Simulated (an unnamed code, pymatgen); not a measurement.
# Powder patterns of CaCrSiH with pymatgen

Aim: the powder lines of CaCrSiH, from the structure by a short script. A made-up structure: cell and coordinates come from a PBEsol relaxation of a made-up starting structure.

Library: pymatgen 2026.9.24; kinematic powder X-ray diffraction, neutral independent atoms without anomalous dispersion, Lorentz-polarisation factor of an unpolarised beam without monochromator. For the neutron runs: kinematic powder neutron diffraction, constant wavelength, bound coherent scattering lengths of natural elements, Lorentz factor 1/(sin² θ cos θ), nuclear scattering alone.

## Run 1: Cu Kα (mean) X-rays, λ = 1.54184 Å

Contents of run.py:

```python
from pymatgen.analysis.diffraction.xrd import XRDCalculator
from pymatgen.core import Lattice, Structure

s = Structure.from_spacegroup(
    "P-6m2", Lattice.hexagonal(4.23546, 3.93948),
    ["Cr", "Ca", "Si", "H"],
    [[2/3, 1/3, 0.5],
     [0, 0, 0],
     [1/3, 2/3, 0.5],
     [2/3, 1/3, 0]], tol=1e-3)
print(s.composition.formula, "|", len(s), "sites | density %.3f g/cm^3" % s.density)
calc = XRDCalculator(wavelength="CuKa", debye_waller_factors={"Cr": 0.57, "Ca": 0.76, "Si": 0.67, "H": 1.13})
pat = calc.get_pattern(s, two_theta_range=(10, 75))
rows = sorted(zip(pat.y, pat.x, pat.d_hkls, pat.hkls), key=lambda r: -r[0])[:25]
print("the strongest lines\n     I   2theta       d  hkl")
for i, tt, d, hkls in rows:
    print("%6.1f %8.3f %7.4f  " % (i, tt, d) + " ".join("(" + " ".join(map(str, h["hkl"])) + ")x%d" % h["multiplicity"] for h in hkls))
```

```console
$ python run.py
```

```text
Ca1 Cr1 Si1 H1 | 4 sites | density 3.287 g/cm^3
the strongest lines
     I   2theta       d  hkl
 100.0   33.377  2.6845  (1 0 -1 1)x12
  50.7   42.696  2.1177  (2 -1 -1 0)x6
  24.2   64.621  1.4423  (2 -1 -1 2)x12
  19.4   55.248  1.6627  (2 0 -2 1)x12
  15.0   72.242  1.3078  (3 -1 -2 1)x24
  13.1   46.081  1.9697  (0 0 0 2)x2
  10.2   22.570  3.9395  (0 0 0 1)x2
   8.8   24.265  3.6680  (1 0 -1 0)x6
   6.6   48.824  1.8653  (2 -1 -1 1)x12
   1.5   52.750  1.7354  (1 0 -1 2)x12
   1.0   49.713  1.8340  (2 0 -2 0)x6
   0.6   67.568  1.3864  (3 -1 -2 0)x12
   0.5   70.107  1.3423  (2 0 -2 2)x12
   0.3   71.899  1.3132  (0 0 0 3)x2
```

It took 1.6 s on 4 threads of Arm Neoverse V1, on a shared host, peak memory 0.16 GiB.

14 lines are printed; the strongest is 101 at 33.38° (d = 2.684 Å).

## Run 2: neutrons of λ = 2.41 Å

File sample.cif:

```cif
data_sample
_cell_length_a 4.23546
_cell_length_b 4.23546
_cell_length_c 3.93948
_cell_angle_alpha 90.0000
_cell_angle_beta 90.0000
_cell_angle_gamma 120.0000
_space_group_name_H-M_alt 'P-6m2'
_space_group_IT_number 187
loop_
_space_group_symop_operation_xyz
  'x,y,z'
  '-x+y,-x,-z'
  '-y,x-y,z'
  'x,y,-z'
  '-x+y,-x,z'
  '-y,x-y,-z'
  '-y,-x,-z'
  'x,x-y,z'
  '-x+y,y,-z'
  '-y,-x,z'
  'x,x-y,-z'
  '-x+y,y,z'
loop_
_atom_site_label
_atom_site_type_symbol
_atom_site_fract_x
_atom_site_fract_y
_atom_site_fract_z
_atom_site_occupancy
  Cr1 Cr 0.666667 0.333333 0.500000 1
  Ca1 Ca 0.000000 0.000000 0.000000 1
  Si1 Si 0.333333 0.666667 0.500000 1
  H1 H 0.666667 0.333333 0.000000 1
```

File run.py:

```python
from pymatgen.analysis.diffraction.neutron import NDCalculator
from pymatgen.core import Structure

s = Structure.from_file("sample.cif")
print(s.composition.formula, "|", len(s), "sites | density %.3f g/cm^3" % s.density)
calc = NDCalculator(wavelength=2.41, debye_waller_factors={"Cr": 1.29, "Ca": 1.33, "Si": 1.21, "H": 1.96})
pat = calc.get_pattern(s, two_theta_range=(0, 80))
from math import pi
print("  2theta        Q        d        I  hkl")
for tt, d, i, hkls in zip(pat.x, pat.d_hkls, pat.y, pat.hkls):
    if i >= 1:
        print(f"{tt:8.3f} {2 * pi / d:8.4f} {d:8.4f} {i:8.2f}  " + " ".join("(" + " ".join(map(str, h["hkl"])) + ")x%d" % h["multiplicity"] for h in hkls))
```

```console
$ python run.py
```

```text
Ca1 Cr1 Si1 H1 | 4 sites | density 3.287 g/cm^3
  2theta        Q        d        I  hkl
  35.622   1.5949   3.9395    14.07  (0 0 0 1)x2
  38.357   1.7130   3.6680    16.15  (1 0 -1 0)x6
  53.342   2.3405   2.6845   100.00  (1 0 -1 1)x12
  69.362   2.9669   2.1177    21.84  (2 -1 -1 0)x6
  75.433   3.1899   1.9697     6.44  (0 0 0 2)x2
```

Run time: 1.6 s on 4 threads of Arm Neoverse V1 (shared host), peak memory 0.16 GiB.

5 lines are printed; the strongest is 101 at 53.34° (d = 2.684 Å).

**Reading.** The cell of run 1 is hexagonal, P-6m2. In the true structure no condition holds for general hkl: the lattice is primitive. The space group sets no further condition on zones or rows. Absences alone leave P3, P-3, P312, P321, P3m1, P31m, P-31m, P-3m1, P6, P-6, P6/m, P622, P6mm, P-6m2, P-62m and P6/mmm; intensities must choose among them. pymatgen writes hexagonal indices with four numbers and prints one member of each family of equal d, which need not be the member that the centring allows; its multiplicities count absent members too.

[Logs are printed without paths, hosts, clocks, repeated set-up lines and the standing remarks that a program may print on its own settings, such as how far it seeks lower states.]

[A formula made up here can match a known compound.]
